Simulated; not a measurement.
# From PBEsol to G0W0: Ti2CO2/Ti2CO2 (MXene bilayer), part 2 of 3

Aim: the quasiparticle gap of Ti2CO2/Ti2CO2 (MXene bilayer), starting from PBEsol.

PBEsol, then G0W0 on it, plane waves, PAW. Known limits of the many-body steps: finite bands, screening cutoff and k mesh; no spin-orbit coupling in G0W0; screening cutoff under 40 eV in some runs.

So far: The starting structure; Relaxing the structure.

**3. The PBEsol band structure**

Levels along a band path and on the mesh show where this functional puts the band edges.

This step: DFT, PBEsol, plane waves, PAW; PAW set soft_1.

The cell differs from the one that the last finished run ended in (c 50.600 → 46.400 Å).

The input, input.yaml:

```yaml
crystal:
  lattice:
    - [2.9826688811, 0.0, 0.0]
    - [-1.4913344405, 2.5830670221, 0.0]
    - [0.0, 0.0, 46.4]
  atoms:
    - { symbol: C, position: [0.0, 0.0, 0.4225925787] }
    - { symbol: Ti, position: [0.3333333333, 0.6666666667, 0.4504337059] }
    - { symbol: Ti, position: [0.6666666667, 0.3333333333, 0.394745721] }
    - { symbol: O, position: [0.6666666667, 0.3333333333, 0.469926986] }
    - { symbol: O, position: [0.3333333333, 0.6666666667, 0.375140669] }
    - { symbol: C, position: [0.3333333333, 0.6666666667, 0.5774074213] }
    - { symbol: Ti, position: [0.6666666667, 0.3333333333, 0.605254279] }
    - { symbol: Ti, position: [0.0, 0.0, 0.5495662941] }
    - { symbol: O, position: [0.0, 0.0, 0.624859331] }
    - { symbol: O, position: [0.6666666667, 0.3333333333, 0.530073014] }
  periodic: [true, true, false]
kpoints:
  mp_grid: { grid: [9, 9, 1] }
  band_path:
    path:
      - [0, 0, 0]
      - [0.5, 0, 0]
      - [0.3333333333333, 0.3333333333333, 0]
      - [0, 0, 0]
    npoints: 10
hamiltonian:
  xc: pbesol
  pseudopotentials: { kind: paw, paw: { folder: soft_1 }, xc_functional: pbe }
scf:
  occupations: { method: fermi_dirac, width: 0.02 }
  n_extra_bands: 7
output:
  eigenvalues: true
  forces: true
  stress: true
  write_density: true
  write_potential: true
  elf: true
  volumetric_format: npy
```

Started as:

```console
> dft run input.yaml --threads 4 --pin off --max-ram 17510MiB --backend cpu --events-out ev --progress --plain --runs-dir out
```

Numbers of over 12 decimals in the logs are rounded to 6 here.

Output:

```text
[...]
Crystal: 10 atoms, lattice volume = 357.486 Å³
Basis set: ecut = 420 eV, 6815 PW (Γ), exchange–correlation on 40×40×640 points (8 copies of the dense FFT grid, shifted against one another)
Bands: 47, of which v1, the nominal top of the filled ones, is band 40 counted from 1 (39 counted from 0)
Symmetry: 12 space group operations
[...]
k-points: 12 of 81
[...]
SCF iter   1: F=—  HF=-12656.636255 eV  |F-HF|=—  |Δ(HF+E_count)|=         —  Δρ=1.15e-1  dr2=5.62e1  ethr=3.10e-3  ⟨swp⟩=9.9  Hψ=3393  notcnv=0
[...]
SCF iter  12: F=-12643.246615 eV  HF=-12643.246615 eV  |F-HF|=5.65e-9  |Δ(HF+E_count)|=   8.07e-8  Δρ=2.73e-6  dr2=4.24e-8  ethr=1.25e-10  ⟨swp⟩=29.2  Hψ=6632  notcnv=0
SCF 1 converged in 12 iterations: F = -12643.246615 eV  dr2 = 4.24e-8
[...]
NSCF: frozen V_eff on 31 k-points
WARN: The output density's exchange-correlation potential varies sharply where the density is thin. Do not read a vacuum level from v_tot or v_xc, or from such a field of the output density. On a cell that repeats whose density bears no net charge and no dipole along the vacuum's axis use v_es (v_loc + v_h of the components); under efield.dipole_correction with no amplitude use v_es + v_field, which holds any externa [...]
SCF converged after 12 iterations
Free energy (F): -12643.246615 eV
[...]
Internal energy: -12643.246521 eV  (E = F + TS)
E sigma→0 (E₀):  -12643.246568 eV
Entropy (-TS):   -0.000094 eV (-0.009 meV/atom)
Fermi energy:    -5.711073 eV
[...]
--- Forces (eV/Å), atoms counted from 1 ---
  atom   1  C     -0.00000000    -0.00000000    -0.01334998
  atom   2  Ti    -0.00000000     0.00000000    -0.04672028
  atom   3  Ti     0.00000000    -0.00000000    -0.08644683
  atom   4  O      0.00000000     0.00000000     0.00062220
  atom   5  O     -0.00000000    -0.00000000    -0.02928774
  atom   6  C      0.00000000     0.00000000     0.01334998
  atom   7  Ti    -0.00000000     0.00000000     0.08644683
  atom   8  Ti     0.00000000    -0.00000000     0.04672028
  atom   9  O     -0.00000000     0.00000000     0.02928774
  atom  10  O      0.00000000    -0.00000000    -0.00062220
  max |Σ_I F_I| component: 3.24e-17 eV/Å
--- 2D stress c σ (N/m, compression-positive) ---
        4.778601      -0.000000       0.000000
        0.000000       4.778601       0.000000
        0.000000       0.000000       0.000000
  P = ½ c Tr σ = 4.7786 N/m
--- Band table (eV; the first three rows and the last of 12) ---
  k-point 0: bands = [... 36 lower, -5.8363, -5.8363, -5.8170, -5.8170, -5.1866, -5.1866, -5.1857, -5.1857, ... 3 higher]
  k-point 1: bands = [... 36 lower, -6.9385, -6.6988, -6.5464, -6.5336, -5.0471, -5.0242, -4.5678, -4.5589, ... 3 higher]
  k-point 2: bands = [... 36 lower, -7.2090, -7.1999, -7.1724, -7.0679, -5.2615, -5.2038, -4.3818, -4.3740, ... 3 higher]
  k-point 11: bands = [... 36 lower, -8.9799, -8.7917, -8.7917, -8.5521, -4.6333, -4.6333, -4.1919, -4.1919, ... 3 higher]
```

It took 11 s on 4 threads of Arm Neoverse V1, shared host; peak memory 0.87 GiB.

Numbers from this step:

```
filled bands                    : 40
gap                             : 0.2095 eV
valence top at                  : Γ
conduction bottom at            : M
least direct gap                : 0.6304 eV
cell height                     : 46.4 Å
thickness between outer atoms   : 11.59 Å
ionisation potential (top face) : 5.817 eV
electron affinity (top face)    : 5.607 eV
```

Over mesh and path the gap is 0.209 eV, from k = Γ to k = (0.500, 0.000, 0.000). The least direct gap found is 0.630 eV, at k = Γ. The program's warnings for this run: xc potential rough in thin density.

The electronic bands at the labelled points (eV, zero at the top of the highest nominally filled band):

| point | band 37 | band 38 | band 39 | band 40 | band 41 | band 42 | band 43 | band 44 |
| --- | --- | --- | --- | --- | --- | --- | --- | --- |
| Γ | -0.02 | -0.02 | 0.00 | 0.00 | 0.63 | 0.63 | 0.63 | 0.63 |
| halfway | -1.51 | -1.49 | -1.48 | -1.43 | 0.52 | 0.57 | 1.49 | 1.50 |
| M | -1.98 | -1.91 | -1.57 | -1.56 | 0.21 | 0.28 | 1.59 | 1.61 |
| halfway | -2.64 | -2.52 | -2.29 | -2.20 | 0.86 | 0.86 | 1.62 | 1.64 |
| K | -3.16 | -2.97 | -2.97 | -2.74 | 1.18 | 1.18 | 1.63 | 1.63 |
| halfway | -2.27 | -2.24 | -1.69 | -1.61 | 0.76 | 0.77 | 1.65 | 1.70 |
| Γ | -0.02 | -0.02 | 0.00 | 0.00 | 0.63 | 0.63 | 0.63 | 0.63 |

Electrostatic potential energy in the ca plane at fractional y = 0.000, with atoms of C and Ti and O within 0.2 Å of it. With pseudopotentials it is smooth inside the atoms' cores, unlike the true potential.

Ten even steps from '0' (-48 eV) to '9' (0 eV), each cell a mean:
```
99999999999999999998887101788899999998400026
99999999999999999998888656888889999998631258
99999999999999999987667888766789999999876788
99999999999999999986447888744689999999888888
99999999999999999987557888755789999999887888
99999999999999999988778777877889999998754468
99999999999999999998887313788899999998510037
99999999999999999999886000688999999997300016
```
Columns run along c (16.0 Å, from fractional 0.24 to 0.58 of the cell; values clipped at the 3rd and 97th percentile), rows up along a (3.0 Å). Atoms in or near the plane, at fractional coordinates: C at (0.42, 0.00), Ti at (0.55, 0.00).

Valence density in the ca plane at fractional y = 0.000, with atoms of C and Ti and O within 0.2 Å of it. It is the smooth field of the valence electrons, not physical close to the nuclei.

Values in units of 1e0 e/Å³, 5 rows by 16 columns, each cell a mean:
```
0.3 1.3 0.7 0.1 0.0 0.0 0.3 5.5 0.9 0.2 1.7 2.4 0.1 0.0 0.0 0.0
0.4 0.4 0.4 0.4 0.2 0.0 0.3 0.5 0.4 0.4 0.4 0.3 0.0 0.0 0.0 0.0
0.6 0.2 0.4 0.7 0.3 0.1 0.4 0.3 0.4 0.5 0.4 0.1 0.0 0.0 0.0 0.0
0.3 0.7 0.4 0.3 0.1 0.0 0.3 1.2 0.4 0.3 0.6 0.6 0.0 0.0 0.0 0.0
0.3 1.5 0.8 0.1 0.0 0.0 0.4 7.8 1.3 0.2 2.4 3.6 0.1 0.0 0.0 0.0
```
Columns run along c (16.0 Å, from fractional 0.39 to 0.74 of the cell), rows up along a (3.0 Å). Atoms in or near the plane, at fractional coordinates: C at (0.42, 0.00), Ti at (0.55, 0.00), O at (0.62, 0.00).

**4. One-shot GW**

G0W0 replaces the xc potential by a self-energy built once from the orbitals of the start. Levels are corrected in the window of bands that the input names, at points of the mesh.

This step: G0W0 on PBEsol, plane waves, PAW; PAW set soft_1.

input.yaml, the sections that differ from step 3:

```yaml
kpoints:
  mp_grid: { grid: [6, 6, 1] }
scf:
  occupations: { method: fixed }
  convergence: { dr2_threshold: 1.0e-10 }
gw:
  n_empty_bands: 331
  ecut_chi: 55.0
  qp_bands: [v3, c3]
  qp_kpoints: band_edges
  screening: { model: contour_deformation }
# crystal, hamiltonian: as in step 3
# output: removed
```

Output:

```text
[...]
Crystal: 10 atoms, lattice volume = 357.486 Å³
Basis set: ecut = 420 eV, 6815 PW (Γ)
Bands: 50, of which v1, the nominal top of the filled ones, is band 40 counted from 1 (39 counted from 0)
Symmetry: 12 space group operations
[...]
k-points: 7 of 36
[...]
SCF iter   1: F=—  HF=-12656.626171 eV  |F-HF|=—  |Δ(HF+E_count)|=         —  Δρ=1.15e-1  dr2=5.62e1  ethr=3.10e-3  ⟨swp⟩=6.1  Hψ=1785  notcnv=0  defer=54
[...]
SCF iter  18: F=-12643.197442 eV  HF=-12643.197442 eV  |F-HF|=8.17e-10  |Δ(HF+E_count)|=  1.82e-11  Δρ=9.74e-8  dr2=4.10e-11  ethr=1.00e-12  ⟨swp⟩=16.9  Hψ=2101  notcnv=0
SCF 1 converged in 18 iterations: F = -12643.197442 eV  dr2 = 4.10e-11
[...]
G₀W₀ screening: q 1/7
[... further progress lines ...]
SCF converged after 18 iterations
Free energy (F): -12643.197442 eV
[...]
Internal energy: -12643.197442 eV  (E = F + TS)
E sigma→0 (E₀):  -12643.197442 eV
Fermi energy:    -5.798346 eV
[...]
--- Band table (eV; the first three rows and the last of 7) ---
  k-point 0: bands = [... 36 lower, -5.8177, -5.8177, -5.7983, -5.7983, -5.1824, -5.1824, -5.1814, -5.1814, ... 6 higher]
  k-point 1: bands = [... 36 lower, -6.9377, -6.9091, -6.8983, -6.7730, -5.1710, -5.1246, -4.4555, -4.4472, ... 6 higher]
  k-point 2: bands = [... 36 lower, -7.7180, -7.6835, -7.4334, -7.4258, -5.4339, -5.3811, -4.0599, -4.0551, ... 6 higher]
  k-point 6: bands = [... 36 lower, -8.9678, -8.7805, -8.7805, -8.5419, -4.6281, -4.6281, -4.1897, -4.1897, ... 6 higher]
--- G₀W₀: contour deformation, 8 samples at zero and on the imaginary axis and 2 off it, 36 q-points, 331 empty bands' worth ---
  eigenvalues of the whole cell's RPA ε∞ on this k-mesh (on a slab, of 1 + 4πα/V) = 1.2307, 19.0293, 19.0293; static W/v taken at q = 0 is 0.184621
  bands read: the sum over 371 bands ends inside a degenerate multiplet in 1 slot, whose members it reads at an even weight; the widest, k=0: bands 371 to 372 (counted from 1) at 1/2 each
  gw.qp_kpoints: band_edges: 5 of 7 stored k-points solved, in 1 pass; an edge of the gap read off the rows below is read off those points alone
    valence top: of the k-points left out ik 4 came nearest to being solved in a further pass, in band 39 (counted from 1, as in the quasiparticle table): it holds the edge there only if its correction is more favourable than any solved in that band by at least 1.588 eV; those differ by 0.345 eV
    conduction bottom: of the k-points left out ik 4 came nearest to being solved in a further pass, in band 42 (counted from 1, as in the quasiparticle table): it holds the edge there only if its correction is more favourable than any solved in that band by at least 0.491 eV; those differ by 0.215 eV
  `?` marks the rows in doubt; gw_qp.tsv's column doubts and the gw_qp event give each row's grounds
    ik  band        ε_KS         Σx   Σc(E_QP)       V_xc       Z   E_QP_lin       E_QP  E_QP is
     0    38     -5.8177   -19.5664     1.6399   -18.4384  0.6595    -5.3252    -5.3058  root
     0    39     -5.7983   -19.5938     1.6416   -18.4666  0.6607    -5.3031    -5.2839  root
     0    40     -5.7983   -19.5938     1.6416   -18.4666  0.6607    -5.3031    -5.2839  root
     0    41     -5.1824   -13.8314    -5.9641   -21.2365  0.6378    -3.8884    -3.7413  root ?
     0    42     -5.1824   -13.8314    -5.9641   -21.2365  0.6378    -3.8884    -3.7413  root ?
     0    43     -5.1814   -13.8301    -5.9677   -21.2385  0.6378    -3.8875    -3.7407  root ?
     1    38     -6.9091   -18.8178     1.0716   -18.3637  0.6505    -6.3190    -6.2916  root
     1    39     -6.8983   -18.8342     1.0645   -18.3898  0.6513    -6.3055    -6.2782  root
     1    40     -6.7730   -21.1211     2.7363   -18.7473  0.6560    -6.4209    -6.4105  root
     1    41     -5.1710   -13.8727    -5.4401   -20.6531  0.6405    -4.0107    -3.8308  root ?
     1    42     -5.1246   -14.0625    -5.3598   -20.7583  0.6365    -3.9735    -3.7886  root ?
     1    43     -4.4555   -13.8472    -6.6147   -21.9046  0.6221    -3.1443    -3.0128  root ?
     2    38     -7.6835   -20.7879     2.7570   -18.4139  0.6436    -7.3131    -7.3005  root
     2    39     -7.4334   -19.1676     1.8522   -17.8010  0.6477    -6.9668    -6.9478  root
     2    40     -7.4258   -19.1903     1.8544   -17.8216  0.6484    -6.9589    -6.9401  root
     2    41     -5.4339   -14.1859    -4.6917   -20.1419  0.6459    -4.3931    -4.1697  root ?
     2    42     -5.3811   -14.3302    -4.6526   -20.2410  0.6421    -4.3464    -4.1229  root ?
     2    43     -4.0599   -13.8337    -7.2188   -22.5530  0.6137    -2.6681    -2.5594  root ?
     3    38     -7.7119   -20.9092     3.1521   -18.0331  0.6479    -7.4427    -7.4359  root
     3    39     -7.3695   -19.6010     2.3025   -17.6922  0.6508    -6.9887    -6.9758  root
     3    40     -7.3587   -19.6396     2.3124   -17.7199  0.6514    -6.9788    -6.9661  root
     3    41     -5.6023   -14.2016    -4.3759   -19.9242  0.6488    -4.5991    -4.2557  root ?
     3    42     -5.5319   -14.4242    -4.3993   -20.0553  0.6440    -4.5389    -4.3001  root ?
     3    43     -4.2214   -13.5104    -6.8285   -21.7491  0.6209    -2.9378    -2.8111  root ?
     6    38     -8.7805   -22.5756     3.9103   -18.9405  0.6192    -8.5127    -8.5053  root
     6    39     -8.7805   -22.5756     3.9103   -18.9405  0.6192    -8.5127    -8.5053  root
     6    40     -8.5419   -23.2666     3.9674   -19.6038  0.6327    -8.2455    -8.2372  root
     6    41     -4.6281   -13.8845    -6.4665   -21.7976  0.6255    -3.3092    -3.1815  root ?
     6    42     -4.6281   -13.8845    -6.4665   -21.7976  0.6255    -3.3092    -3.1815  root ?
     6    43     -4.1897   -13.2206    -7.1980   -21.8746  0.6190    -2.8537    -2.7337  root ?
```

Wall time 2.8 min (4 threads); peak memory 2.4 GiB.

Numbers from this step:

- bands summed: 371
- plane waves in the screening matrix: 315
- q-points in the mesh: 36
- G0W0 gap over the corrected points: 0.9837 eV
- k of the valence top: 0, 0, 0
- k of the conduction bottom: 0, -0.5, 0
- starting gap on the mesh: 0.1960 eV
- Z at the valence top: 0.6607
- Z at the conduction bottom: 0.6440
- least direct G0W0 gap over the corrected points: 1.543 eV

Over 5 of 7 irreducible mesh points the G0W0 gap is 0.984 eV, from k = Γ to k = (0.000, -0.500, 0.000). The PBEsol gap of this run on the mesh is 0.196 eV. Other states bound it: the two that bound the G0W0 gap lie 0.266 eV apart in PBEsol, so state for state the correction is 0.984 − 0.266 = +0.718 eV, while gap against gap it is 0.984 − 0.196 = +0.788 eV. The start of this run differs from the step before in mesh (9×9×1 and 6×6×1) and occupations. The program marks 15 of the 30 corrected levels as in doubt (energies apart, Σc rises), among them the conduction bottom.

Labels follow the order of the start: v1 is the top filled band, c1 the lowest empty one; levels that stay degenerate share a row, the window can cut a multiplet, doubted levels are not marked in this list, bands outside the window were not corrected, and the list may be a part of the corrected levels. Levels before and after the correction, in eV, zero at the valence-band top of each column:

|  | conduction bottom | valence top |
| --- | --- | --- |
| Kohn-Sham | 0.20 | 0.00 |
| G0W0 | 0.98 | 0.00 |

|  | level | occupation | energy (eV) |
| --- | --- | --- | --- |
| Kohn-Sham | Γ v3 | 2 | -0.019 |
| Kohn-Sham | Γ v2-v1 | 2 | 0.000 |
| Kohn-Sham | Γ c1-c3 | 0 | 0.616 |
| Kohn-Sham | (0 -0.5 0) v3 | 2 | -1.914 |
| Kohn-Sham | (0 -0.5 0) v2 | 2 | -1.571 |
| Kohn-Sham | (0 -0.5 0) v1 | 2 | -1.560 |
| Kohn-Sham | (0 -0.5 0) c1 | 0 | 0.196 |
| Kohn-Sham | (0 -0.5 0) c2 | 0 | 0.266 |
| Kohn-Sham | (0 -0.5 0) c3 | 0 | 1.577 |
| G0W0 | Γ v3 | 2 | -0.022 |
| G0W0 | Γ v2-v1 | 2 | 0.000 |
| G0W0 | Γ c1-c3 | 0 | 1.543 |
| G0W0 | (0 -0.5 0) v3 | 2 | -2.152 |
| G0W0 | (0 -0.5 0) v2 | 2 | -1.692 |
| G0W0 | (0 -0.5 0) v1 | 2 | -1.682 |
| G0W0 | (0 -0.5 0) c1 | 0 | 1.028 |
| G0W0 | (0 -0.5 0) c2 | 0 | 0.984 |
| G0W0 | (0 -0.5 0) c3 | 0 | 2.473 |

The parts of the quasiparticle energy for the two states that bound the G0W0 gap, in eV on the run's own scale (QP = start + Σx + Σc − Vxc, with Σc at the quasiparticle energy):

| edge | k | band | start | Σx | Σc | Vxc | Z | QP |
| --- | --- | --- | --- | --- | --- | --- | --- | --- |
| valence top | Γ | 39 | −5.798 | −19.594 | 1.642 | −18.467 | 0.661 | −5.284 |
| conduction bottom | (0.000, -0.500, 0.000) | 42 | −5.532 | −14.424 | −4.399 | −20.055 | 0.644 | −4.300 |

(Part 2 of 3 ends here.)

[Paths, hosts, dates, memory and timing lines, banners, echoed tables and standing remarks are left out of the program output.]

[Logs are printed without paths, hosts, clocks, repeated set-up lines and the standing remarks that a program may print on its own settings, such as how far it seeks lower states.]

[Runs of the session that timed out or met a known fault of the program may be left out.]

[Cells called generated may have been cut or substituted from an entry of the Crystallography Open Database or the Materials Project.]

[Hosts, paths, dates, database ids (printed as entryN), source tags and the programs' standing remarks are cut or masked in the printed files.]
